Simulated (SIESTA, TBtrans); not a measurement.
# Transport through 21 atomic layers of Ge(001), Ge-terminated, between Pt(100) leads (relaxed at zero bias, lead layers held), part 2 of 2

A study of how the conductance of 21 atomic layers of Ge(001), Ge-terminated, between Pt(100) leads (relaxed at zero bias, lead layers held) changes with the level of theory. The current runs along the third cell vector; the first and last atoms are layers of the leads.

SIESTA 5.4.2 and TBtrans 5.4.2; PBE, numerical atomic orbitals (DZP), PseudoDojo norm-conserving files converted to PSML; other levels are named step by step (the session's first sound run).

So far, conductance (G₀): step 5 (T(E) at 0 V, case PBE, DZP, periodic) 0.0445. Also open channels of the lead: step 5 4.06.

### 6. Self-consistent junction, 0 V, case basis SZP

This step: PBE, numerical atomic orbitals (SZP), PseudoDojo norm-conserving files converted to PSML; periodic run of the junction (SIESTA 5.4.2).

Changed here: basis SZP. A smaller basis is cheaper as a rule and a larger one more complete; the conductance shows what that is worth. The electrode was run again at this level first.

The input, DEV.fdf:

```
SystemLabel DEV
NumberOfAtoms 47
NumberOfSpecies 2
%block ChemicalSpeciesLabel
  1 78 Pt
  2 32 Ge
%endblock ChemicalSpeciesLabel
LatticeConstant 1.0 Ang
%block LatticeVectors
  3.970000 0.000000 0.000000
  0.000000 3.970000 0.000000
  0.000000 0.000000 56.756095
%endblock LatticeVectors
AtomicCoordinatesFormat Ang
%block AtomicCoordinatesAndAtomicSpecies
  0.000000 0.000000 0.992500 1
  1.985000 1.985000 0.992500 1
  1.985000 0.000000 2.977500 1
  0.000000 1.985000 2.977500 1
  0.000000 0.000000 4.962500 1
  1.985000 1.985000 4.962500 1
  1.985000 0.000000 6.947500 1
  0.000000 1.985000 6.947500 1
  0.000000 -0.000000 8.927372 1
  1.985000 1.985000 8.911133 1
  1.984999 0.000000 10.867769 1
  -0.000000 1.985000 10.979702 1
  0.000001 -0.000002 12.507292 2
  1.985000 0.000001 14.208202 2
  1.985000 1.985001 15.659878 2
  -0.000001 1.984998 17.142904 2
  0.000002 -0.000000 18.585892 2
  1.985001 0.000001 20.046103 2
  1.985001 1.985000 21.502864 2
  -0.000000 1.985000 22.972068 2
  0.000000 -0.000001 24.442028 2
  1.985000 -0.000001 25.914105 2
  1.985000 1.984999 27.385910 2
  -0.000000 1.985000 28.857834 2
  -0.000001 0.000000 30.329918 2
  1.985000 -0.000000 31.799969 2
  1.984999 1.984998 33.269217 2
  -0.000000 1.985000 34.726056 2
  0.000001 -0.000002 36.187229 2
  1.985000 0.000001 37.629713 2
  1.985001 1.984999 39.112654 2
  0.000001 1.985000 40.559457 2
  0.000001 -0.000000 42.269438 2
  1.985000 0.000000 43.789538 1
  0.000000 1.985000 43.899856 1
  0.000001 -0.000000 45.848564 1
  1.985000 1.985000 45.862184 1
  1.985001 -0.000001 47.847798 1
  0.000001 1.985000 47.827748 1
  0.000000 0.000000 49.808595 1
  1.985000 1.985000 49.808595 1
  1.985000 0.000000 51.793595 1
  0.000000 1.985000 51.793595 1
  0.000000 0.000000 53.778595 1
  1.985000 1.985000 53.778595 1
  1.985000 0.000000 55.763595 1
  0.000000 1.985000 55.763595 1
%endblock AtomicCoordinatesAndAtomicSpecies
XC.Functional GGA
XC.Authors PBE
PAO.BasisSize SZP
PAO.EnergyShift 0.01 Ry
PAO.SplitNorm 0.15
Mesh.Cutoff 300 Ry
ElectronicTemperature 300 K
Spin non-polarized
MaxSCFIterations 200
SCF.MustConverge true
SCF.DM.Tolerance 0.0001
SCF.H.Tolerance 0.001 eV
SCF.Mixer.Method Pulay
SCF.Mixer.Weight 0.05
SCF.Mixer.History 10
WriteMullikenPop 1
%block kgrid.MonkhorstPack
  6 0 0 0.0
  0 6 0 0.0
  0 0 2 0.0
%endblock kgrid.MonkhorstPack
%block TS.Elecs
  Left
  Right
%endblock TS.Elecs
%block TS.Elec.Left
  HS ELEC.TSHS
  DM-init bulk
  chemical-potential Left
  semi-inf-direction -A3
  electrode-position 1
  bulk true
  Eta 0.0001 eV
  Out-of-core true
  tbt.Out-of-core false
%endblock TS.Elec.Left
%block TS.Elec.Right
  HS ELEC.TSHS
  DM-init bulk
  chemical-potential Right
  semi-inf-direction +A3
  electrode-position end -1
  bulk true
  Eta 0.0001 eV
  Out-of-core true
  tbt.Out-of-core false
%endblock TS.Elec.Right
%block TS.ChemPots
  Left
  Right
%endblock TS.ChemPots
%block TS.ChemPot.Left
  mu V/2
  contour.eq
    begin
      C-Left
      T-Left
    end
%endblock TS.ChemPot.Left
%block TS.Contour.C-Left
  part circle
  from -120.0 eV + V/2 to -10 kT + V/2
  points 40
  method g-legendre
%endblock TS.Contour.C-Left
%block TS.Contour.T-Left
  part tail
  from prev to inf
  points 10
  method g-fermi
%endblock TS.Contour.T-Left
%block TS.ChemPot.Right
  mu -V/2
  contour.eq
    begin
      C-Right
      T-Right
    end
%endblock TS.ChemPot.Right
%block TS.Contour.C-Right
  part circle
  from -120.0 eV - V/2 to -10 kT - V/2
  points 40
  method g-legendre
%endblock TS.Contour.C-Right
%block TS.Contour.T-Right
  part tail
  from prev to inf
  points 10
  method g-fermi
%endblock TS.Contour.T-Right
TS.Elecs.Neglect.Principal true
TS.Contours.Eq.Pole 2.5 eV
%block TS.Contours.nEq
  neq
%endblock TS.Contours.nEq
%block TS.Contour.nEq.neq
  part line
  from -|V|/2 - 5 kT to |V|/2 + 5 kT
  delta 0.02 eV
  method mid-rule
%endblock TS.Contour.nEq.neq
Diag.ParallelOverK true
SaveElectrostaticPotential true
DM.UseSaveDM true
SolutionMethod diagon
TS.HS.Save true
```

Command:

```
$ OMP_NUM_THREADS=1 mpirun -n 4 siesta DEV.fdf > szp.scf0.out
```

Wall time 12 min (4 MPI ranks of Arm Neoverse V1, shared host); peak memory 1.6 GiB.

This step gave:

| Property | Result |
| --- | --- |
| free energy | -143371.4491 eV |
| Fermi energy | -3.061 eV |
| orbitals | 632 |
| lead step | -0.008494 eV |

Counted from each run's Fermi level, the end layer's on-site energies lie 0.0085 eV from those of the bulk electrode, a small step on average. The largest force on an atom between the electrode layers is 0.68 eV/Å.

### 7. Transmission at zero bias, case basis SZP

This step: PBE, numerical atomic orbitals (SZP), PseudoDojo norm-conserving files converted to PSML; Hamiltonian of the periodic cell between leads' self-energies (TBtrans 5.4.2).

The input, TBT.fdf:

```
TS.Voltage 0 eV
TBT.HS DEV.TSHS
%block TBT.k
  8 0 0 0.0
  0 8 0 0.0
  0 0 1 0.0
%endblock TBT.k
%block TBT.Contour.line
  from -1.02 eV to 1.02 eV
  delta 0.04 eV
  method mid-rule
%endblock TBT.Contour.line
TBT.T.Bulk true
TBT.DOS.Gf true
TBT.T.Eig 3
TBT.Elecs.Eta 0.0001 eV
%include DEV.fdf
```

Command:

```
$ OMP_NUM_THREADS=1 mpirun -n 4 tbtrans TBT.fdf > szp.tbt0.out
```

Wall time 60 s (4 MPI ranks); peak memory 0.23 GiB.

Numbers from this step:

```
transmission at the Fermi level : 0.04783
conductance                     : 0.04148 G₀
conductance per area            : 2.04e13 S/m²
```

One spin. Table of transmission by energy, zero at the Fermi level:

energy (eV), transmission and a bar:
```
   -1.000      0.225 ######################
   -0.960      0.251 #########################
   -0.920      0.194 ###################
   -0.880      0.148 ##############
   -0.800      0.133 ############
   -0.720      0.125 ###########
   -0.640      0.149 ##############
   -0.600      0.133 ############
   -0.520      0.076 ######
   -0.440      0.059 ####
   -0.360      0.030 #
   -0.320      0.027 
   -0.280      0.066 #####
   -0.240      0.024 
   -0.160      0.028 
   -0.120      0.027 
   -0.040      0.048 ###
    0.000      0.048 ###
    0.040      0.036 #
    0.120      0.026 
    0.160      0.024 
    0.240      0.024 
    0.320      0.034 #
    0.360      0.045 ##
    0.440      0.074 ######
    0.520      0.119 ###########
    0.600      0.156 ###############
    0.640      0.164 ################
    0.720      0.160 ###############
    0.800      0.159 ###############
    0.880      0.193 ###################
    0.920      0.217 ######################
    1.000      0.293 ##############################
```

The conductance is 0.0415 G0, 6.9 % under that of the case PBE, DZP, periodic. That is a thermal mean; T at the Fermi level itself gives 0.0478 G0, and T(E) is not smooth near it. The largest eigenchannels at the Fermi level pass 0.034, 0.0074 and 0.0066 (means over the transverse mesh). A single transverse k-point gives 57 % of T at the Fermi level, so the value hangs on the mesh. Per area that is a resistance of 0.0490 Ω µm².

### 8. The ladder of levels

This step: transmission of one junction over levels of basis, functional and code, with cost (SIESTA post-processed).

The levels are set side by side. They share one geometry, unless a row names other leads, so they differ by the settings that each row names.

Times from shared hosts. Ladder, by row:

```
             level  program  T at E_F, sum over listed spins  conductance (G0)  r.m.s. of T(E) from the first row  core-minutes, all zero-bias steps
PBE, DZP, periodic  TBtrans                          0.05606           0.04454                                  0                              124.9
         basis SZP  TBtrans                          0.04783           0.04148                            0.01557                              52.17
```

1e-10 stands for smaller values and for energies where a level's lead has no channel. The transmission by energy, zero at the Fermi level:

```
energy (eV)  PBE, DZP, periodic  basis SZP
     -1.000               0.249      0.225
     -0.920               0.190      0.194
     -0.800               0.118      0.133
     -0.720               0.126      0.125
     -0.680               0.192      0.140
     -0.600               0.150      0.133
     -0.520              0.0886     0.0763
     -0.440              0.0602     0.0591
     -0.320              0.0277     0.0273
     -0.240              0.0242     0.0238
     -0.160              0.0268     0.0277
     -0.040              0.0446     0.0481
      0.000              0.0561     0.0478
      0.040              0.0404     0.0362
      0.160              0.0273     0.0242
      0.240              0.0291     0.0241
      0.320              0.0445     0.0338
      0.440              0.0899     0.0741
      0.520               0.153      0.119
      0.600               0.162      0.156
      0.720               0.155      0.160
      0.800               0.170      0.159
      0.920               0.228      0.217
      1.000               0.276      0.293
```

### 9. Results

```
conductance, PBE, DZP, periodic                                                      : 0.0445 G₀
conductance, basis SZP                                                               : 0.0415 G₀
largest force component left on a free atom in the relaxation shown, at its settings : 0.0906 eV/Å
```

What this shows: The conductance is 0.0445 G0 by PBE, DZP, periodic and spans 0.0415 (basis SZP) to 0.0445 G0 (PBE, DZP, periodic) over the 2 levels of the ladder counted here; side tests aren't counted. So the choice hardly matters here. In the case PBE, DZP, periodic the junction passes 1.1 % of what the lead's channels allow. Among rungs that give a conductance the cost spans 52 to 125 core-minutes on shared hosts, where costs within about 30 % count as alike and the number of cycles enters too; among the ladder's rungs the cheapest within 10 % of the conductance by PBE, DZP, periodic is basis SZP, a match at the Fermi level that need not hold over the whole curve. In the case PBE, DZP, periodic T(E) doesn't run one way near the Fermi level; it lies from 0.030 to 0.056 within 0.08 eV. The transverse mesh and the energy step were not refined, so the conductance is not shown to be converged. The barrier is strained to the lead's lattice, with one termination and registry; semilocal functionals give it too small a gap. Spin-orbit coupling is left out. Of the session's 8 records, 1 is not shown: repeated electrode runs and relaxations, cycles of the same form as earlier ones, some side tests of settings, or summaries that rest on unsound runs.

[Logs are printed without paths, hosts, clocks, repeated set-up lines and the standing remarks that a program may print on its own settings, such as how far it seeks lower states.]

[Hosts, paths, dates, database ids (printed as entryN), source tags and the programs' standing remarks are cut or masked in the printed files.]
